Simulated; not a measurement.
**CaHg (Pm-3m): phonons and vibrational spectra**

Task: relax CaHg (Pm-3m), then find its harmonic phonons.

Method: DFT PBEsol, scalar-relativistic, plane waves, PAW; PAW set soft_1.

### 1. Starting point

The structure is cubic, space group Pm-3m (No. 221). The conventional cell has a = 3.755 Å, b = 3.755 Å, c = 3.755 Å, α = 90.00°, β = 90.00°, γ = 90.00°. Nearest to Ca lie 8 Hg at 3.25 Å. Nearest to Hg lie 8 Ca at 3.25 Å. Farther neighbours are not listed.

### 2. Relaxation

The cell and atoms are relaxed, since residual forces and stress would shift the frequencies.

input.yaml reads:

```yaml
crystal:
  lattice:
    - [3.75465468, 0.0, 0.0]
    - [0.0, 3.75465468, 0.0]
    - [0.0, 0.0, 3.75465468]
  atoms:
    - { symbol: Ca, position: [0.0, 0.0, 0.0] }
    - { symbol: Hg, position: [0.5, 0.5, 0.5] }
kpoints:
  mp_grid: { grid: [12, 12, 12] }
hamiltonian:
  xc: pbesol
  pseudopotentials: { kind: paw, paw: { folder: soft_1 }, xc_functional: pbe }
scf:
  occupations: { method: gaussian, width: 0.1 }
output:
  forces: true
  stress: true
  eigenvalues: true
relax:
  adjacent_minimum: "off"
  f_tol: 0.005
  max_steps: 80
  cell: { stress_tol: 0.05 }
```

The run is started by

```sh
$ dft run input.yaml --threads 4 --pin off --max-ram 10240MiB --backend cpu --events-out ev --progress --plain --runs-dir out
```

Numbers of over 12 decimals in the logs are rounded to 6 here.

The log of the run:

```text
Engine: dft, aarch64-unknown-linux-gnu
Pseudopotentials: kind: paw
Pseudopotential: Ca, paw, valence charge 10, recommended cutoff 420 eV (normal), soft_1/Ca.paw
Pseudopotential: Hg, paw, valence charge 20, recommended cutoff 420 eV (normal), soft_1/Hg.paw
Functional definition: PBEsol
  exchange = pbesol_x
  correlation = pbesol_c
Crystal: 2 atoms, lattice volume = 52.931 Å³
Basis set: ecut = 420 eV, 1021 PW (Γ), exchange–correlation on 54×54×54 points (8 copies of the dense FFT grid, shifted against one another)
Bands: 19, of which v1, the nominal top of the filled ones, is band 15 counted from 1 (14 counted from 0)
Symmetry: 48 space group operations
Space group: Pm-3m (ITA 221), of the structure as read, at distance tolerance 3.8e-5 Å
k-points: 84 of 1728
Non-local potential: Ca, projectors of the file, l = 0: 3, l = 1: 2, l = 2: 2
Non-local potential: Hg, projectors of the file, l = 0: 3, l = 1: 2, l = 2: 2, l = 3: 1
PAW form: soft (Blöchl's): semilocal exchange-correlation on the pseudo side does not see the compensation charge
PAW frozen core: Ca, regenerated for the run's functional, and the local potential with it (the file was generated under x = pbe(κ = 0.804, μ = 0.219515), c = pbe(β = 0.066725))
PAW frozen core: Hg, regenerated for the run's functional, and the local potential with it (the file was generated under x = pbe(κ = 0.804, μ = 0.219515), c = pbe(β = 0.066725))
PAW one-centre angular grid: Ca, 110 points (default); XC on 64 Gauss nodes
PAW one-centre angular grid: Hg, 590 points (default); XC on 64 Gauss nodes
Initial density: superposition of atomic densities (chi_scale 0.1, normalization cell, long waves kept (reshape's long-wave potential 0.00 eV rms))
Initial wavefunctions: pseudopotential atomic-orbital guess
Functional: x = pbesol(κ = 0.804, μ = 0.123457), c = pbesol(β = 0.046)
SCF iter   1: F=—  HF=-15467.876808 eV  |F-HF|=—  |Δ(HF+E_count)|=         —  Δρ=1.04e-1  dr2=1.10e1  ethr=3.10e-3  ⟨swp⟩=6.5  Hψ=8510  notcnv=0
preconditioner: auto → Kerker (q_TF=auto, 2.482 Å⁻¹)  [metal: Δε(μ)=0.025 eV  Ē_g=5.008 eV  σ=0.100 eV  W_gap=0.14  n_scr=18 (ndim 8)  ℏωp=19.1 eV  f_vac=0.000  D(μ)=1.68/eV (n_scr^D=18)]
SCF iter   2: F=—  HF=-15465.378286 eV  |F-HF|=—  |Δ(HF+E_count)|=    2.50e0  Δρ=3.16e-2  dr2=1.31e0  ethr=3.10e-3  ⟨swp⟩=3.0  Hψ=3951  notcnv=0  defer=9
SCF iter   3: F=—  HF=-15465.007531 eV  |F-HF|=—  |Δ(HF+E_count)|=   3.71e-1  Δρ=1.37e-2  dr2=2.14e-1  ethr=3.10e-3  ⟨swp⟩=2.0  Hψ=2583  notcnv=0  defer=11
SCF iter   4: F=—  HF=-15464.938595 eV  |F-HF|=—  |Δ(HF+E_count)|=   6.89e-2  Δρ=4.04e-3  dr2=8.42e-3  ethr=7.12e-4  ⟨swp⟩=2.5  Hψ=2777  notcnv=0  defer=11
SCF iter   5: F=—  HF=-15464.936678 eV  |F-HF|=—  |Δ(HF+E_count)|=   1.92e-3  Δρ=8.60e-4  dr2=3.49e-4  ethr=2.81e-5  ⟨swp⟩=2.0  Hψ=2273  notcnv=0  defer=11
SCF iter   6: F=—  HF=-15464.936729 eV  |F-HF|=—  |Δ(HF+E_count)|=   5.11e-5  Δρ=3.15e-4  dr2=9.19e-5  ethr=1.16e-6  ⟨swp⟩=1.9  Hψ=2636  notcnv=0  defer=11
SCF iter   7: F=—  HF=-15464.936718 eV  |F-HF|=—  |Δ(HF+E_count)|=   1.10e-5  Δρ=5.43e-5  dr2=2.47e-6  ethr=3.06e-7  ⟨swp⟩=2.1  Hψ=2190  notcnv=0  defer=11
SCF iter   8: F=—  HF=-15464.936718 eV  |F-HF|=—  |Δ(HF+E_count)|=   1.36e-7  Δρ=1.05e-5  dr2=1.08e-7  ethr=8.24e-9  ⟨swp⟩=2.1  Hψ=2387  notcnv=0  defer=11
SCF iter   9: F=-15464.936718 eV  HF=-15464.936718 eV  |F-HF|=2.92e-9  |Δ(HF+E_count)|=   1.85e-8  Δρ=2.26e-6  dr2=4.08e-9  ethr=3.33e-10  ⟨swp⟩=5.8  Hψ=6831  notcnv=0
SCF 1 converged in 9 iterations: F = -15464.936718 eV  dr2 = 4.08e-9
  greatest PAW one-centre occupation: 1.000 electrons in one spin orbital (limit 2), on the Hg atom at site 1 (counted from 0), in its partial waves of l = 0
relax step   1: F+E_penalty+E_count = -15464.93671782 eV  Δ(F+E_penalty+E_count) = +0.000e0 eV  max|allowed force component| = 2.971e-29 eV/Å  Δτ_max = 0.0000 Å  P = -1.140 GPa  Ω = 52.931 Å³  (9 SCF iters, dr2 threshold 1.00e-7 eV, accepted)
Crystal: 2 atoms, lattice volume = 51.536 Å³
Initial density: handed on by an earlier stage of this run
Initial wavefunctions: those handed on with the density
iter 1 solved again at ethr=2.35e-5 eV; its pass at ethr=3.10e-3 eV (dr2=7.05e-3 eV) is discarded
SCF iter   1: F=—  HF=-15464.944911 eV  |F-HF|=—  |Δ(HF+E_count)|=         —  Δρ=2.47e-3  dr2=7.07e-3  ethr=2.35e-5  ⟨swp⟩=1.4  Hψ=8554  notcnv=0
preconditioner: auto → Kerker (q_TF=auto, 2.493 Å⁻¹)  [metal: Δε(μ)=0.029 eV  Ē_g=13.316 eV  σ=0.100 eV  W_gap=0.16  n_scr=18 (ndim 8)  ℏωp=23.1 eV  f_vac=0.000  D(μ)=1.33/eV (n_scr^D=6)]
SCF iter   2: F=—  HF=-15464.943164 eV  |F-HF|=—  |Δ(HF+E_count)|=   1.75e-3  Δρ=1.21e-3  dr2=1.98e-3  ethr=2.35e-5  ⟨swp⟩=2.2  Hψ=2183  notcnv=0
SCF iter   3: F=—  HF=-15464.942489 eV  |F-HF|=—  |Δ(HF+E_count)|=   6.75e-4  Δρ=4.24e-4  dr2=1.90e-4  ethr=6.59e-6  ⟨swp⟩=2.1  Hψ=2155  notcnv=0
SCF iter   4: F=—  HF=-15464.942430 eV  |F-HF|=—  |Δ(HF+E_count)|=   5.87e-5  Δρ=1.03e-4  dr2=7.04e-6  ethr=6.33e-7  ⟨swp⟩=2.4  Hψ=2192  notcnv=0
SCF iter   5: F=—  HF=-15464.942429 eV  |F-HF|=—  |Δ(HF+E_count)|=   1.19e-6  Δρ=3.10e-5  dr2=5.30e-7  ethr=2.35e-8  ⟨swp⟩=2.1  Hψ=2210  notcnv=0
SCF iter   6: F=-15464.942429 eV  HF=-15464.942429 eV  |F-HF|=4.37e-9  |Δ(HF+E_count)|=   1.41e-8  Δρ=5.33e-6  dr2=1.35e-8  ethr=6.67e-10  ⟨swp⟩=5.0  Hψ=6337  notcnv=0
the search or the solves at the SCF's close seem to have found levels that the self-consistency loop had missed (the run counts 2). By its estimate they hold under 1e-12 electrons; where the run keeps them, the occupations were computed again with them
SCF 2 converged in 6 iterations: F = -15464.942429 eV  dr2 = 1.35e-8
relax step   2: F+E_penalty+E_count = -15464.94242930 eV  Δ(F+E_penalty+E_count) = -5.711e-3 eV  max|allowed force component| = 6.886e-30 eV/Å  Δτ_max = 0.0000 Å  P = -0.104 GPa  Ω = 51.536 Å³  energy of the carried Pulay correction = +1.803e-4 eV  (6 SCF iters, dr2 threshold 2.00e-7 eV, accepted)
Crystal: 2 atoms, lattice volume = 51.401 Å³
iter 1 solved again at ethr=1.61e-7 eV; its pass at ethr=3.10e-3 eV (dr2=4.83e-5 eV) is discarded
SCF iter   1: F=—  HF=-15464.942508 eV  |F-HF|=—  |Δ(HF+E_count)|=         —  Δρ=2.46e-4  dr2=7.00e-5  ethr=1.61e-7  ⟨swp⟩=2.4  Hψ=8356  notcnv=0
preconditioner: auto → Kerker (q_TF=auto, 2.494 Å⁻¹)  [metal: Δε(μ)=0.029 eV  Ē_g=13.373 eV  σ=0.100 eV  W_gap=0.16  n_scr=18 (ndim 8)  ℏωp=23.2 eV  f_vac=0.000  D(μ)=1.33/eV (n_scr^D=6)]
SCF iter   2: F=—  HF=-15464.942497 eV  |F-HF|=—  |Δ(HF+E_count)|=   1.11e-5  Δρ=1.20e-4  dr2=1.95e-5  ethr=1.61e-7  ⟨swp⟩=2.0  Hψ=2162  notcnv=0
SCF iter   3: F=—  HF=-15464.942489 eV  |F-HF|=—  |Δ(HF+E_count)|=   7.83e-6  Δρ=4.20e-5  dr2=1.99e-6  ethr=6.49e-8  ⟨swp⟩=2.1  Hψ=2140  notcnv=0
SCF iter   4: F=—  HF=-15464.942488 eV  |F-HF|=—  |Δ(HF+E_count)|=   7.20e-7  Δρ=1.12e-5  dr2=8.16e-8  ethr=6.63e-9  ⟨swp⟩=2.2  Hψ=2125  notcnv=0
SCF iter   5: F=-15464.942488 eV  HF=-15464.942488 eV  |F-HF|=2.24e-9  |Δ(HF+E_count)|=   1.75e-8  Δρ=3.44e-6  dr2=6.33e-9  ethr=8.95e-11  ⟨swp⟩=4.0  Hψ=4994  notcnv=0
SCF 3 converged in 5 iterations: F = -15464.942488 eV  dr2 = 6.33e-9
relax step   3: F+E_penalty+E_count = -15464.94248834 eV  Δ(F+E_penalty+E_count) = -5.905e-5 eV  max|allowed force component| = 1.446e-30 eV/Å  Δτ_max = 0.0000 Å  P = +0.006 GPa  Ω = 51.401 Å³  energy of the carried Pulay correction = +1.981e-4 eV  (5 SCF iters, dr2 threshold 2.68e-8 eV, accepted)
Basis set: ecut = 420 eV, 1021 PW (Γ), exchange–correlation on 50×50×50 points (8 copies of the dense FFT grid, shifted against one another)
Initial wavefunctions: pseudopotential atomic-orbital guess (no wavefunctions were taken with the density)
iter 1 solved again at ethr=2.31e-7 eV; its pass at ethr=3.10e-3 eV (dr2=6.92e-5 eV) is discarded
SCF iter   1: F=—  HF=-15464.942305 eV  |F-HF|=—  |Δ(HF+E_count)|=         —  Δρ=4.61e-5  dr2=1.82e-7  ethr=2.31e-7  ⟨swp⟩=3.0  Hψ=11972  notcnv=0
preconditioner: auto → Kerker (q_TF=auto, 2.494 Å⁻¹)  [metal: Δε(μ)=0.028 eV  Ē_g=13.379 eV  σ=0.100 eV  W_gap=0.16  n_scr=18 (ndim 8)  ℏωp=23.2 eV  f_vac=0.000  D(μ)=1.33/eV (n_scr^D=6)]
SCF iter   2: F=—  HF=-15464.942288 eV  |F-HF|=—  |Δ(HF+E_count)|=   1.73e-5  Δρ=2.38e-5  dr2=4.91e-8  ethr=6.05e-10  ⟨swp⟩=2.0  Hψ=2716  notcnv=0
SCF iter   3: F=—  HF=-15464.942288 eV  |F-HF|=—  |Δ(HF+E_count)|=   4.05e-8  Δρ=3.37e-6  dr2=1.93e-9  ethr=1.64e-10  ⟨swp⟩=2.6  Hψ=2865  notcnv=0
SCF iter   4: F=—  HF=-15464.942288 eV  |F-HF|=—  |Δ(HF+E_count)|=  7.68e-10  Δρ=4.95e-7  dr2=2.12e-10  ethr=6.44e-12  ⟨swp⟩=2.0  Hψ=2159  notcnv=0
SCF iter   5: F=-15464.942288 eV  HF=-15464.942288 eV  |F-HF|=9.09e-12  |Δ(HF+E_count)|=  3.27e-11  Δρ=1.21e-7  dr2=1.51e-11  ethr=1.00e-12  ⟨swp⟩=4.6  Hψ=7492  notcnv=0
SCF 4 converged in 5 iterations: F = -15464.942288 eV  dr2 = 1.51e-11
relax step   4: F+E_penalty+E_count = -15464.94228776 eV  Δ(F+E_penalty+E_count) = +2.006e-4 eV  max|allowed force component| = 2.235e-30 eV/Å  Δτ_max = 0.0000 Å  P = +0.006 GPa  Ω = 51.401 Å³  stress off target by 6.39e-3 GPa  SCF on the basis re-selected at this cell (its energy is not comparable with the rows above)  (5 SCF iters)
basis re-selected at this cell: Δ(F+E_penalty+E_count) = +2.006e-4 eV, ΔP = +0.000 GPa vs the last step (what re-selecting the basis moved, of the pressure what is left beyond the Pulay correction that the steps carried, after the strain that the cell walked since its last selection, with what the two solves' SCF thresholds leave and, on support functions, any second-order correction that the steps lacked; it is no measure of the basis error at this ecutwfc). The dense FFT grid was sized anew with the basis: this SCF ran on 25×25×25 points, the steps before it on 27×27×27, so part of this shift can come from that change (see relax.cell in the input reference). [rest of the remark cut]
SCF converged after 5 iterations
Free energy (F): -15464.942288 eV
Harris-Foulkes:  -15464.942288 eV  (|F-HF|=9.09e-12)
Internal energy: -15464.935658 eV  (E = F + TS)
E sigma→0 (E₀):  -15464.938973 eV
Entropy (-TS):   -0.006630 eV (-3.315 meV/atom)
Fermi energy:    11.341215 eV
--- Per-component energies (eV) ---
  E_band       = -572.708963
  E_kinetic    = 829.574829
  E_local      = -3579.881479  (includes V_loc(G=0)·N_el)
  E_nonlocal   = 175.812364
  E_hartree    = 1469.372950
  E_xc         = -336.354894
  E_vxc        = -408.126175  (∫ρ·V_xc dr)
  E_paw        = -10655.667953  (= ΣΔE_a)
  E_vpaw       = -528.834939  (= ΣTr[D̂ρ^β])
  E_aug_tail   = 0.000405  (compensation charges beyond the density's cutoff)
  E_ewald      = -3368.239384
  E_core_change = 0.447504  (= ΣΔE_core)
  E_smearing   = -0.006630  (= −TS)
  E_closure    = 0.000000  (closes the sum)
  Σ components = -15464.942288   (vs F -15464.942288, Δ=0.00e0)
--- Forces (eV/Å), atoms counted from 1 ---
  atom   1  Ca    -0.00000000    -0.00000000    -0.00000000
  atom   2  Hg     0.00000000     0.00000000    -0.00000000
  max |Σ_I F_I| component: 3.94e-30 eV/Å
--- Stress (GPa, compression-positive) ---
        0.006390      -0.000000      -0.000000
       -0.000000       0.006390      -0.000000
       -0.000000      -0.000000       0.006390
  P = ⅓ Tr σ = 0.0064 GPa (0.064 kbar)
--- Band table (eV; the first three rows and the last of 84) ---
  k-point 0: bands = [... 11 lower, 4.3030, 4.3030, 4.3030, 13.1083, 13.1083, 15.8553, 15.8553, 15.8553]
  k-point 1: bands = [... 11 lower, 4.2935, 4.2935, 4.3057, 12.9584, 13.1018, 15.2116, 15.2116, 15.4907]
  k-point 2: bands = [... 11 lower, 4.2677, 4.2677, 4.3131, 12.3340, 13.0839, 14.6614, 14.6614, 15.1525]
  k-point 83: bands = [... 11 lower, 4.6337, 4.6337, 9.5882, 10.5432, 10.5432, 10.5432, 16.5473, 16.5473]
--- Relaxed structure (3 steps of the walk, 3 accepted, 1 SCFs on fresh bases) ---
  F+E_penalty+E_count = -15464.94228776 eV   max|allowed force component| = 2.235e-30 eV/Å   (the final SCF, on the basis selected at the relaxed cell)
  cell:  # Å, volume = 51.4011 Å³
    - [3.718126, 0, 0]
    - [0, 3.718126, 0]
    - [0, 0, 3.718126]
  atoms:
    - { symbol: Ca, position: [0, 0, 0] }
    - { symbol: Hg, position: [0.5, 0.5, 0.5] }
```

Elapsed: 8.9 s, on 4 threads of Arm Neoverse N1, shared host; peak memory 0.4 GiB; 33 s of CPU time.

Relaxation path:

| step | energy less that of the first step (eV) | largest force component (eV/Å) | pressure (GPa) | volume (Å³) |
| --- | --- | --- | --- | --- |
| 1 | 0.0000 | 0.0000 | -1.14 | 52.93 |
| 2 | -0.0057 | 0.0000 | -0.10 | 51.54 |
| 3 | -0.0058 | 0.0000 | 0.01 | 51.40 |
| 4* | -0.0056 | 0.0000 | 0.01 | 51.40 |

Relaxation steps marked * repeat the geometry before them on a plane-wave basis chosen anew for their cell, so energy and pressure can jump there.

The run keeps the 48 symmetry operations that it works with, so distortions that break them were not tested.

| conventional cell, symmetrised | before | after | change |
| --- | --- | --- | --- |
| a (Å) | 3.755 | 3.718 | -1.0 % |
| b (Å) | 3.755 | 3.718 | -1.0 % |
| c (Å) | 3.755 | 3.718 | -1.0 % |
| volume (Å³/atom) | 26.47 | 25.70 | -2.9 % |

Final coordinates:

```xyz
2
Lattice="3.7181 0.0000 0.0000 0.0000 3.7181 0.0000 0.0000 0.0000 3.7181" Properties=species:S:1:pos:R:3 pbc="T T T"
Ca    0.0000    0.0000    0.0000
Hg    1.8591    1.8591    1.8591
```

Numbers from this step:

```
pressure          : 0.006390 GPa
volume per atom   : 25.70 Å³
gap on the k-mesh : 0 eV
```

In this step the volume went from 26.47 to 25.70 Å³/atom.

### 3. Tight relaxation

Phonons need a cell at rest on their own settings, so the relaxation is repeated with tight tolerances on forces and stress, using the mesh and the filling of the phonon run that follows.

input.yaml, the sections that differ from step 2:

```yaml
crystal:
  lattice:
    - [3.7181259291, 0.0, 0.0]
    - [0.0, 3.7181259291, 0.0]
    - [0.0, 0.0, 3.7181259291]
  atoms:
    - { symbol: Ca, position: [0.0, 0.0, 0.0] }
    - { symbol: Hg, position: [0.5, 0.5, 0.5] }
scf:
  occupations: { method: methfessel_paxton, width: 0.2 }
relax:
  adjacent_minimum: "off"
  f_tol: 0.001
  max_steps: 60
  cell: { stress_tol: 0.01 }
# kpoints, hamiltonian, output: as in step 2
```

The log of the run:

```text
[...]
Crystal: 2 atoms, lattice volume = 51.401 Å³
Basis set: ecut = 420 eV, 1021 PW (Γ), exchange–correlation on 50×50×50 points (8 copies of the dense FFT grid, shifted against one another)
Bands: 19, of which v1, the nominal top of the filled ones, is band 15 counted from 1 (14 counted from 0)
Symmetry: 48 space group operations
[...]
k-points: 84 of 1728
[...]
k-point 83: bands = [... 11 lower, 4.6337, 4.6337, 9.5883, 10.5430, 10.5430, 10.5430, 16.5469, 16.5469]
--- Relaxed structure (1 steps of the walk, 1 accepted, 1 SCFs on fresh bases) ---
[...]
cell:  # Å, volume = 51.4011 Å³
    - [3.7181259291, 0.0, 0.0]
    - [0.0, 3.7181259291, 0.0]
    - [0.0, 0.0, 3.7181259291]
  atoms:
    - { symbol: Ca, position: [0.0, 0.0, 0.0] }
    - { symbol: Hg, position: [0.5, 0.5, 0.5] }
[key lines of the parts left out:]
SCF converged after 6 iterations
Free energy (F): -15464.939413 eV
Fermi energy:    11.342497 eV
P = ⅓ Tr σ = 0.0055 GPa (0.055 kbar)
```

Elapsed: 5.2 s, on 4 threads; peak memory 0.39 GiB; 19 s of CPU time.

Little changed from the start: no atom moved by 0.005 Å and no cell edge by 0.1 %.

Numbers from this step:

| Property | Result |
| --- | --- |
| pressure | 0.005474 GPa |

The forces vanish by symmetry and the pressure is 0.005 GPa, within the tolerances set. The cell now holds 25.70 Å³/atom.

### 4. Modes at Γ

The zone centre comes first: it holds the modes that light can see, as far as symmetry allows. No field response is asked, since the mesh shows no gap.

Changes to input.yaml since step 3:

```diff
@@ -16,9 +16,4 @@
 output:
-  forces: true
-  stress: true
   eigenvalues: true
-relax:
-  adjacent_minimum: "off"
-  f_tol: 0.001
-  max_steps: 60
-  cell: { stress_tol: 0.01 }
+phonons:
+  method: dfpt
```

The log of the run:

```text
[...]
Crystal: 2 atoms, lattice volume = 51.401 Å³
Basis set: ecut = 420 eV, 1021 PW (Γ), exchange–correlation on 50×50×50 points (8 copies of the dense FFT grid, shifted against one another)
Bands: 19, of which v1, the nominal top of the filled ones, is band 15 counted from 1 (14 counted from 0)
Symmetry: 48 space group operations
k-points: 196 of 1728 (irreducible under 8 space group operations, time reversal used)
[...]
SCF iter   1: F=—  HF=-15467.939970 eV  |F-HF|=—  |Δ(HF+E_count)|=         —  Δρ=1.07e-1  dr2=1.12e1  ethr=3.10e-3  ⟨swp⟩=6.3  Hψ=19402  notcnv=0
[...]
SCF iter  11: F=-15464.939413 eV  HF=-15464.939413 eV  |F-HF|=1.82e-12  |Δ(HF+E_count)|=  1.82e-12  S|Δr|=    0.00e0  Δρ=9.09e-8  dr2=3.16e-12  ethr=1.00e-12  ⟨swp⟩=5.4  Hψ=15863  notcnv=0
[...]
SCF 1 converged in 11 iterations: F = -15464.939413 eV  dr2 = 3.16e-12
[...]
DFPT response loops at Γ: preconditioner auto → Kerker (q_TF=auto, 2.494 Å⁻¹) (partly filled bands, converged f_vac=0.000); β = 1.00, the filter's whole step (`scf.mixing.beta` (0.50) is not read by the response loops under this deck's `scf.mixing.preconditioner`; to damp them name `kerker` or `kerker_dos`, under which they read `scf.mixing.beta`, and type it under 1.00, their step now; both keys bind the ground state too); Broyden in place of MSR1
SCF converged after 11 iterations
[...]
Free energy (F): -15464.939413 eV
[...]
Internal energy: -15464.938808 eV  (E = F + TS)
E sigma→0 (E₀):  -15464.939262 eV
Entropy (-TS):   -0.000605 eV (-0.302 meV/atom)
Fermi energy:    11.342497 eV
Step filling:    the computed levels leave a gap of 0.0000 eV = 0.0 smearing widths at the electron count; against every level under it full and every level over it empty, smearing changes F+E_penalty+E_count by -1.085 meV and its σ→0 estimate by -0.933 meV
[...]
--- Band table (eV; the first three rows and the last of 196) ---
  k-point 0: bands = [... 11 lower, 4.3029, 4.3029, 4.3029, 13.1075, 13.1075, 15.8553, 15.8553, 15.8553]
  k-point 1: bands = [... 11 lower, 4.2934, 4.2934, 4.3056, 12.9576, 13.1010, 15.2110, 15.2110, 15.4905]
  k-point 2: bands = [... 11 lower, 4.2676, 4.2676, 4.3131, 12.3336, 13.0831, 14.6607, 14.6607, 15.1520]
  k-point 195: bands = [... 11 lower, 4.6337, 4.6337, 9.5883, 10.5430, 10.5430, 10.5430, 16.5469, 16.5469]
--- Phonons (Γ-DFPT): 2 representative perturbations + reference, on 196 of 1728 k-points (Σ response iterations 6) ---
  k mesh reduced under 8 symmetry operations, with k and −k counted as one. Each operation leaves every solved perturbation unchanged. A smaller set is not used because it would not reduce the number of displacements times k-points to solve
  ASR residual: 5.888e-5 → 0.000e0 eV/Å²; symmetrization residual: 4.851e-6 eV/Å²
  ASR residual per site (eV/Å²): 2.77e-7 5.89e-5
  Γ frequencies (cm⁻¹): 0.00 0.00 0.00 133.22 133.22 133.22
  non-analytic LO–TO correction: not included (Born effective charges unavailable; polar crystals: no LO–TO splitting at Γ)
```

Wall time 25 s (4 threads); peak memory 0.76 GiB; 93 s of CPU time.

This step gave:

```
sum-rule residual before enforcement                    : 5.89e-5 eV/Å²
point group                                             : m-3m
highest optical mode at the zone centre (no LO-TO term) : 133.2 cm⁻¹
lowest optical zone-centre mode                         : 133.2 cm⁻¹
```

Patterns of degenerate modes are one choice out of their space. Modes at Γ, with each element's share of the kinetic energy:

| mode | frequency (cm⁻¹) | symmetry | Ca % | Hg % |
| --- | --- | --- | --- | --- |
| 1 | 0.0 | acoustic | 17 | 83 |
| 2 | 0.0 | acoustic | 17 | 83 |
| 3 | 0.0 | acoustic | 17 | 83 |
| 4 | 133.2 | T1u | 83 | 17 |
| 5 | 133.2 | T1u | 83 | 17 |
| 6 | 133.2 | T1u | 83 | 17 |

Displacements in mode 5 (133.2 cm⁻¹), the largest set to 1:
```
Ca1  0.00  1.00  0.00
Hg2  0.00 -0.20  0.00
```

Before it was imposed, the acoustic sum rule was missed by 5.9e-5 eV/Å². Small misses are needed for a sound result but don't prove that mesh and cutoff are converged. The lowest optical mode is real, 133 cm⁻¹.

(Continued in part 2 of 2.)

[Logs are printed without paths, hosts, clocks, repeated set-up lines and the standing remarks that a program may print on its own settings, such as how far it seeks lower states.]

[Hosts, paths, dates, database ids (printed as entryN), source tags and the programs' standing remarks are cut or masked in the printed files.]
